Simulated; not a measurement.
# Li on Rh(111): change of the work function, part 2 of 4

Wanted: Δφ(θ) for Li/Rh(111), starting from the fcc site.

Plane-wave DFT, PBE, built-in PAW.

So far, work function, upper face (eV): step 2 (the clean slab) 5.17.

## Step 3: Adsorbate added, k-mesh 4×4×1, coverage 0.111 ML

System of this step: Li/Rh(111). The cell holds 37 atoms: 36 Rh and 1 Li. Its edges and angles: a = 8.061 Å, b = 8.061 Å, c = 26.882 Å, α = 90.0°, β = 90.0°, γ = 60.0°. Vacuum lies along c.

The clean slab as it ended is repeated in the plane and the adsorbate is set on one face; the cell's size fixes the coverage, and the k-mesh shrinks with it to keep the sampling density about even. Adsorbate and upper layers relax, since the dipole depends on the height.

input.yaml

```yaml
crystal:
  lattice:
    - [8.0610173054, -1.0e-10, 0.0]
    - [4.0305086528, 6.9810457668, 0.0]
    - [0.0, 0.0, 26.8819036967]
  atoms:
    - { symbol: Rh, position: [0.0, 0.0, 0.3347977175] }
    - { symbol: Rh, position: [0.1111111111, 0.1111111111, 0.4164113951] }
    - { symbol: Rh, position: [0.2222222222, 0.2222222222, 0.4978846812] }
    - { symbol: Rh, position: [0.0, 0.0, 0.5793417999] }
    - { symbol: Rh, position: [0.0, 0.3333333333, 0.3347977175] }
    - { symbol: Rh, position: [0.1111111111, 0.4444444444, 0.4164113951] }
    - { symbol: Rh, position: [0.2222222222, 0.5555555556, 0.4978846812] }
    - { symbol: Rh, position: [0.0, 0.3333333333, 0.5793417999] }
    - { symbol: Rh, position: [0.0, 0.6666666667, 0.3347977175] }
    - { symbol: Rh, position: [0.1111111111, 0.7777777778, 0.4164113951] }
    - { symbol: Rh, position: [0.2222222222, 0.8888888889, 0.4978846812] }
    - { symbol: Rh, position: [0.0, 0.6666666667, 0.5793417999] }
    - { symbol: Rh, position: [0.3333333333, 0.0, 0.3347977175] }
    - { symbol: Rh, position: [0.4444444444, 0.1111111111, 0.4164113951] }
    - { symbol: Rh, position: [0.5555555556, 0.2222222222, 0.4978846812] }
    - { symbol: Rh, position: [0.3333333333, 0.0, 0.5793417999] }
    - { symbol: Rh, position: [0.3333333333, 0.3333333333, 0.3347977175] }
    - { symbol: Rh, position: [0.4444444444, 0.4444444444, 0.4164113951] }
    - { symbol: Rh, position: [0.5555555556, 0.5555555556, 0.4978846812] }
    - { symbol: Rh, position: [0.3333333333, 0.3333333333, 0.5793417999] }
    - { symbol: Rh, position: [0.3333333333, 0.6666666667, 0.3347977175] }
    - { symbol: Rh, position: [0.4444444444, 0.7777777778, 0.4164113951] }
    - { symbol: Rh, position: [0.5555555556, 0.8888888889, 0.4978846812] }
    - { symbol: Rh, position: [0.3333333333, 0.6666666667, 0.5793417999] }
    - { symbol: Rh, position: [0.6666666667, 0.0, 0.3347977175] }
    - { symbol: Rh, position: [0.7777777778, 0.1111111111, 0.4164113951] }
    - { symbol: Rh, position: [0.8888888889, 0.2222222222, 0.4978846812] }
    - { symbol: Rh, position: [0.6666666667, 0.0, 0.5793417999] }
    - { symbol: Rh, position: [0.6666666667, 0.3333333333, 0.3347977175] }
    - { symbol: Rh, position: [0.7777777778, 0.4444444444, 0.4164113951] }
    - { symbol: Rh, position: [0.8888888889, 0.5555555556, 0.4978846812] }
    - { symbol: Rh, position: [0.6666666667, 0.3333333333, 0.5793417999] }
    - { symbol: Rh, position: [0.6666666667, 0.6666666667, 0.3347977175] }
    - { symbol: Rh, position: [0.7777777778, 0.7777777778, 0.4164113951] }
    - { symbol: Rh, position: [0.8888888889, 0.8888888889, 0.4978846812] }
    - { symbol: Rh, position: [0.6666666667, 0.6666666667, 0.5793417999] }
    - { symbol: Li, position: [0.1111111111, 0.1111111111, 0.6652022825] }
kpoints:
  mp_grid: { grid: [4, 4, 1] }
hamiltonian:
  xc: pbe
scf:
  occupations: { method: fermi_dirac, width: 0.1 }
  convergence: { dr2_threshold: 1.0e-08 }
efield:
  axis: 3
  dipole_correction: true
  ramp_position: 0.97
  ramp_width: 0.06
relax:
  f_tol: 0.02
  max_steps: 60
  constraints:
    - { sites: [0, 1, 4, 5, 8, 9, 12, 13, 16, 17, 20, 21, 24, 25, 28, 29, 32, 33] }
output:
  write_potential: true
  write_density: true
  volumetric_format: npy
```

On the command line:

```sh
$ dft run input.yaml --threads 4 --pin off --max-ram 16384MiB --backend cpu --events-out ev --progress --plain --runs-dir out
```

Numbers of over 12 decimals in the logs are rounded to 6 here.

Log:

```text
[...]
Crystal: 37 atoms, lattice volume = 1512.761 Å³
Basis set: ecut = 420 eV, 29663 PW (Γ), exchange–correlation on 108×108×360 points (8 copies of the dense FFT grid, shifted against one another)
Bands: 369, of which v1, the nominal top of the filled ones, is band 308 counted from 1 (307 counted from 0)
Symmetry: 6 space group operations
[...]
k-points: 4 of 16 (time reversal used)
[...]
SCF iter   1: F=—  HF=-230696.134488 eV  |F-HF|=—  |Δ(HF+E_count)|=         —  Δρ=3.93e-3  dr2=1.04e0  ethr=1.77e-3  p=0.570 e·Å  D=6.82e-2 V/Å  ΔV_dip=-1.83 eV  dr2_dipole=2.08e-1  V_vac-E_F(+/−)=3.16/5.00 eV  ⟨swp⟩=7.2  Hψ=5814  notcnv=0  defer=34
[...]
SCF iter  10: F=-230696.205953 eV  HF=-230696.205953 eV  |F-HF|=4.94e-8  |Δ(HF+E_count)|=   6.63e-8  Δρ=4.13e-7  dr2=4.56e-9  ethr=1.63e-12  p=0.604 e·Å  D=7.22e-2 V/Å  ΔV_dip=-1.94 eV  dr2_dipole=1.69e-11  V_vac-E_F(+/−)=3.24/5.18 eV  ⟨swp⟩=9.0  Hψ=9948  notcnv=0
SCF 1 converged in 10 iterations: F = -230696.205953 eV  dr2 = 4.56e-9
[...]
relax step   1: F+E_penalty+E_count = -230696.20595316 eV  Δ(F+E_penalty+E_count) = +0.000e0 eV  max|allowed force component| = 5.325e-1 eV/Å  Δτ_max = 0.0000 Å  (10 SCF iters, accepted)
[...]
SCF iter  10: F=-230696.260934 eV  HF=-230696.260934 eV  |F-HF|=6.74e-8  |Δ(HF+E_count)|=   1.13e-7  Δρ=3.95e-7  dr2=2.06e-9  ethr=1.63e-12  p=0.502 e·Å  D=6.00e-2 V/Å  ΔV_dip=-1.61 eV  dr2_dipole=2.79e-10  V_vac-E_F(+/−)=3.57/5.18 eV  ⟨swp⟩=9.0  Hψ=9365  notcnv=0
SCF 2 converged in 10 iterations: F = -230696.260934 eV  dr2 = 2.06e-9
[...]
relax step   2: F+E_penalty+E_count = -230696.26093429 eV  Δ(F+E_penalty+E_count) = -5.498e-2 eV  max|allowed force component| = 7.163e-2 eV/Å  Δτ_max = 0.1954 Å  (10 SCF iters, accepted)
SCF iter   1: F=—  HF=-230696.262294 eV  |F-HF|=—  |Δ(HF+E_count)|=         —  Δρ=8.19e-4  dr2=6.04e-2  ethr=4.93e-5  p=0.502 e·Å  D=6.00e-2 V/Å  ΔV_dip=-1.61 eV  dr2_dipole=2.02e-2  V_vac-E_F(+/−)=3.57/5.18 eV  ⟨swp⟩=2.5  Hψ=2360  notcnv=0  defer=71
[...]
SCF iter   8: F=-230696.262873 eV  HF=-230696.262873 eV  |F-HF|=8.68e-8  |Δ(HF+E_count)|=   2.37e-7  Δρ=5.71e-7  dr2=7.34e-9  ethr=1.63e-12  p=0.510 e·Å  D=6.10e-2 V/Å  ΔV_dip=-1.64 eV  dr2_dipole=4.71e-11  V_vac-E_F(+/−)=3.54/5.18 eV  ⟨swp⟩=9.5  Hψ=10030  notcnv=0
SCF 3 converged in 8 iterations: F = -230696.262873 eV  dr2 = 7.34e-9
relax step   3: F+E_penalty+E_count = -230696.26287341 eV  Δ(F+E_penalty+E_count) = -1.939e-3 eV  max|allowed force component| = 1.745e-2 eV/Å  Δτ_max = 0.0097 Å  (8 SCF iters, accepted)
NSCF: frozen V_eff on 4 k-points
[...]
SCF converged after 8 iterations
Free energy (F): -230696.262873 eV
[...]
Internal energy: -230694.342289 eV  (E = F + TS)
E sigma→0 (E₀):  -230695.302581 eV
Entropy (-TS):   -1.920585 eV (-51.908 meV/atom)
Fermi energy:    4.457911 eV
Dipole field:    D = 0.061031 V/Å  (p = 0.510221 e·Å, saw-weighted, corrected)
Work function:   Φ+ = 3.5411 eV   Φ− = 5.1818 eV
[...]
--- Forces (eV/Å), atoms counted from 1 ---
  atom   1  Rh    -0.00538336    -0.00310809     0.04345323
  atom   2  Rh    -0.00000000     0.00000000    -0.00204195
  atom   3  Rh    -0.00298622    -0.00172409     0.00593767
  atom   4  Rh    -0.01510891    -0.00872313     0.00267032
  atom   5  Rh     0.00000000     0.00621617     0.04345323
  atom   6  Rh     0.01103888    -0.00725797    -0.04544010
  atom   7  Rh     0.00335597    -0.00193757     0.00110781
  atom   8  Rh     0.00000000     0.01744627     0.00267032
  atom   9  Rh    -0.00740649     0.00427614     0.05025046
  atom  10  Rh     0.01180503    -0.00593097    -0.04544010
  atom  11  Rh     0.00000000     0.00344819     0.00593767
  atom  12  Rh     0.00543481    -0.00313779     0.00888799
  atom  13  Rh     0.00538336    -0.00310809     0.04345323
  atom  14  Rh    -0.00076615     0.01318894    -0.04544010
  atom  15  Rh     0.00000000     0.00387514     0.00110781
  atom  16  Rh     0.01510891    -0.00872313     0.00267032
  atom  17  Rh     0.00259826     0.00150011     0.03264556
  atom  18  Rh     0.00000000    -0.00000000     0.00283092
  atom  19  Rh    -0.00335597    -0.00193757     0.00110781
  atom  20  Rh    -0.00910307    -0.00525566     0.00357717
  atom  21  Rh    -0.00000000    -0.00300021     0.03264556
  atom  22  Rh    -0.01180503    -0.00593097    -0.04544010
  atom  23  Rh     0.00235496    -0.00135964    -0.01182322
  atom  24  Rh     0.00000000     0.01051132     0.00357717
  atom  25  Rh    -0.00000000    -0.00855228     0.05025046
  atom  26  Rh     0.00076615     0.01318894    -0.04544010
  atom  27  Rh     0.00298622    -0.00172409     0.00593767
  atom  28  Rh     0.00000000     0.00627557     0.00888799
  atom  29  Rh    -0.00259826     0.00150011     0.03264556
  atom  30  Rh    -0.01103888    -0.00725797    -0.04544010
  atom  31  Rh     0.00000000     0.00271927    -0.01182322
  atom  32  Rh     0.00910307    -0.00525566     0.00357717
  atom  33  Rh     0.00740649     0.00427614     0.05025046
  atom  34  Rh    -0.00000000    -0.00000000    -0.14059461
  atom  35  Rh    -0.00235496    -0.00135964    -0.01182322
  atom  36  Rh    -0.00543481    -0.00313779     0.00888799
  atom  37  Li     0.00000000     0.00000000     0.00230747
  max |Σ_I F_I| component: 1.78e-5 eV/Å
--- Band table (eV) ---
  k-point 0: bands = [... 304 lower, 4.3715, 4.3715, 4.3740, 4.4305, 4.4305, 4.4405, 4.4455, 4.4455, ... 57 higher]
  k-point 1: bands = [... 304 lower, 4.4109, 4.4215, 4.4330, 4.4576, 4.4916, 4.5581, 4.5600, 4.5931, ... 57 higher]
  k-point 2: bands = [... 304 lower, 4.2925, 4.4432, 4.4481, 4.5765, 4.5897, 4.5979, 4.6179, 4.6304, ... 57 higher]
  k-point 3: bands = [... 304 lower, 4.3028, 4.4559, 4.5009, 4.5099, 4.5767, 4.6074, 4.6114, 4.6869, ... 57 higher]
--- Relaxed structure (3 steps of the walk, 3 accepted, 0 SCFs on fresh bases) ---
  F+E_penalty+E_count = -230696.26287341 eV   max|allowed force component| = 1.745e-2 eV/Å
  atoms:
    - { symbol: Rh, position: [1.1111113280699722e-11, 1.1111113280699718e-11, 0.334798] }
    - { symbol: Rh, position: [0.111111, 0.111111, 0.4164113951] }
    - { symbol: Rh, position: [0.222209, 0.222209, 0.498022] }
    - { symbol: Rh, position: [-0.000754839, -0.000754839, 0.579450] }
    - { symbol: Rh, position: [1.1111084274872951e-11, 0.333333, 0.334798] }
    - { symbol: Rh, position: [0.111111, 0.444444, 0.4164113951] }
    - { symbol: Rh, position: [0.222348, 0.555493, 0.498131] }
    - { symbol: Rh, position: [-0.000754839, 0.334843, 0.579450] }
    - { symbol: Rh, position: [-2.2222279572048365e-11, 0.666667, 0.334798] }
    - { symbol: Rh, position: [0.111111, 0.777778, 0.4164113951] }
    - { symbol: Rh, position: [0.222209, 0.888916, 0.498022] }
    - { symbol: Rh, position: [1.0987296135356317e-5, 0.666661, 0.579476] }
    - { symbol: Rh, position: [0.333333, 1.1111113280699718e-11, 0.334798] }
    - { symbol: Rh, position: [0.444444, 0.111111, 0.4164113951] }
    - { symbol: Rh, position: [0.555493, 0.222348, 0.498131] }
    - { symbol: Rh, position: [0.334843, -0.000754839, 0.579450] }
    - { symbol: Rh, position: [0.333333, 0.333333, 0.334798] }
    - { symbol: Rh, position: [0.444444, 0.444444, 0.4164113951] }
    - { symbol: Rh, position: [0.555493, 0.555493, 0.498131] }
    - { symbol: Rh, position: [0.333104, 0.333104, 0.579928] }
    - { symbol: Rh, position: [0.333333, 0.666667, 0.334798] }
    - { symbol: Rh, position: [0.444444, 0.777778, 0.4164113951] }
    - { symbol: Rh, position: [0.556130, 0.888602, 0.497764] }
    - { symbol: Rh, position: [0.333104, 0.667125, 0.579928] }
    - { symbol: Rh, position: [0.666667, -2.2222204306928896e-11, 0.334798] }
    - { symbol: Rh, position: [0.777778, 0.111111, 0.4164113951] }
    - { symbol: Rh, position: [0.888916, 0.222209, 0.498022] }
    - { symbol: Rh, position: [0.666661, 1.0987296135357152e-5, 0.579476] }
    - { symbol: Rh, position: [0.666667, 0.333333, 0.334798] }
    - { symbol: Rh, position: [0.777778, 0.444444, 0.4164113951] }
    - { symbol: Rh, position: [0.888602, 0.556130, 0.497764] }
    - { symbol: Rh, position: [0.667125, 0.333104, 0.579928] }
    - { symbol: Rh, position: [0.666667, 0.666667, 0.334798] }
    - { symbol: Rh, position: [0.777778, 0.777778, 0.4164113951] }
    - { symbol: Rh, position: [0.888602, 0.888602, 0.497764] }
    - { symbol: Rh, position: [0.666661, 0.666661, 0.579476] }
    - { symbol: Li, position: [0.111111, 0.111111, 0.658268] }
```

Wall time 6.3 min (4 threads of Arm Neoverse V1, shared host); peak memory 9.3 GiB.

Relaxation path:

```csv
step,energy less that of the first step (eV),largest force component (eV/Å)
1,0.0000,0.5325
2,-0.0550,0.0716
3,-0.0569,0.0174
```

Forces are held to the 6 operations that the run works with; a distortion that breaks them can't arise in this run.

The atoms that moved most (Å):

```csv
atom,dx,dy,dz,length
Li37,0.000,0.000,-0.186,0.186
Rh20,-0.003,-0.002,0.016,0.016
Rh32,0.003,-0.002,0.016,0.016
Rh24,0.000,0.003,0.016,0.016
Rh4,-0.009,-0.005,0.003,0.011
Rh8,0.000,0.011,0.003,0.011
Rh16,0.009,-0.005,0.003,0.011
Rh7,0.001,0.000,0.007,0.007
```

Final coordinates:

```cif
data_structure
_symmetry_space_group_name_H-M 'P 1'
_symmetry_Int_Tables_number 1
_cell_length_a 8.0610
_cell_length_b 8.0610
_cell_length_c 26.8819
_cell_angle_alpha 90.000
_cell_angle_beta 90.000
_cell_angle_gamma 60.000
_cell_volume 1512.76
loop_
_atom_site_label
_atom_site_type_symbol
_atom_site_fract_x
_atom_site_fract_y
_atom_site_fract_z
_atom_site_occupancy
Rh1 Rh 0.00000 0.00000 0.33480 1
Rh2 Rh 0.11111 0.11111 0.41641 1
Rh3 Rh 0.22221 0.22221 0.49802 1
Rh4 Rh 0.99925 0.99925 0.57945 1
Rh5 Rh 0.00000 0.33333 0.33480 1
Rh6 Rh 0.11111 0.44444 0.41641 1
Rh7 Rh 0.22235 0.55549 0.49813 1
Rh8 Rh 0.99925 0.33484 0.57945 1
Rh9 Rh 0.00000 0.66667 0.33480 1
Rh10 Rh 0.11111 0.77778 0.41641 1
Rh11 Rh 0.22221 0.88892 0.49802 1
Rh12 Rh 0.00001 0.66666 0.57948 1
Rh13 Rh 0.33333 0.00000 0.33480 1
Rh14 Rh 0.44444 0.11111 0.41641 1
Rh15 Rh 0.55549 0.22235 0.49813 1
Rh16 Rh 0.33484 0.99925 0.57945 1
Rh17 Rh 0.33333 0.33333 0.33480 1
Rh18 Rh 0.44444 0.44444 0.41641 1
Rh19 Rh 0.55549 0.55549 0.49813 1
Rh20 Rh 0.33310 0.33310 0.57993 1
Rh21 Rh 0.33333 0.66667 0.33480 1
Rh22 Rh 0.44444 0.77778 0.41641 1
Rh23 Rh 0.55613 0.88860 0.49776 1
Rh24 Rh 0.33310 0.66713 0.57993 1
Rh25 Rh 0.66667 0.00000 0.33480 1
Rh26 Rh 0.77778 0.11111 0.41641 1
Rh27 Rh 0.88892 0.22221 0.49802 1
Rh28 Rh 0.66666 0.00001 0.57948 1
Rh29 Rh 0.66667 0.33333 0.33480 1
Rh30 Rh 0.77778 0.44444 0.41641 1
Rh31 Rh 0.88860 0.55613 0.49776 1
Rh32 Rh 0.66713 0.33310 0.57993 1
Rh33 Rh 0.66667 0.66667 0.33480 1
Rh34 Rh 0.77778 0.77778 0.41641 1
Rh35 Rh 0.88860 0.88860 0.49776 1
Rh36 Rh 0.66666 0.66666 0.57948 1
Li37 Li 0.11111 0.11111 0.65827 1
```

This step gave:

* energy at zero smearing: -230695.3026 eV
* work function, upper face: 3.541 eV
* work function, lower face: 5.182 eV
* dipole along the normal: 0.5102 e·Å
* step between the vacuum levels: -1.641 eV

Running mean over 2.194 Å of the planar mean; the ramp of the sawtooth is left out. Electron's electrostatic potential energy less the Fermi level against z:

```csv
z (Å),electron's electrostatic potential energy less the Fermi level (eV)
3.5,5.18
4.0,5.18
4.5,5.18
5.0,5.18
5.5,5.16
6.0,5.11
6.5,4.92
7.0,4.18
7.5,0.980
8.0,-5.56
8.5,-11.0
9.0,-12.7
9.5,-13.0
10.0,-13.1
10.5,-13.1
11.0,-13.2
11.5,-13.3
12.0,-13.3
12.5,-13.3
13.0,-13.3
13.5,-13.2
14.0,-13.1
14.5,-13.1
15.0,-13.0
15.5,-12.8
16.0,-11.6
16.5,-7.00
17.0,-0.696
17.5,2.72
18.0,3.31
18.5,3.36
19.0,3.45
19.5,3.52
20.0,3.53
20.5,3.54
21.0,3.54
21.5,3.54
22.0,3.54
22.5,3.54
23.0,3.54
23.5,3.54
```

The relaxation took 3 steps and lowered the energy by 0.057 eV; the largest force on the free atoms ends at 0.017 eV/Å.

The covered face has 3.54 eV, -1.63 eV against the clean one; the bare back face has moved by +0.01 eV, a measure of how thin the slab is.

[end of part 2 of 4]

[Logs are printed without paths, hosts, clocks, repeated set-up lines and the standing remarks that a program may print on its own settings, such as how far it seeks lower states.]

[Hosts, paths, dates, database ids (printed as entryN), source tags and the programs' standing remarks are cut or masked in the printed files.]

[Maps of the electrostatic potential energy from the program leave out the sawtooth potential of an applied field or a dipole correction, so their vacuum need not be flat; planar profiles and work functions include it.]
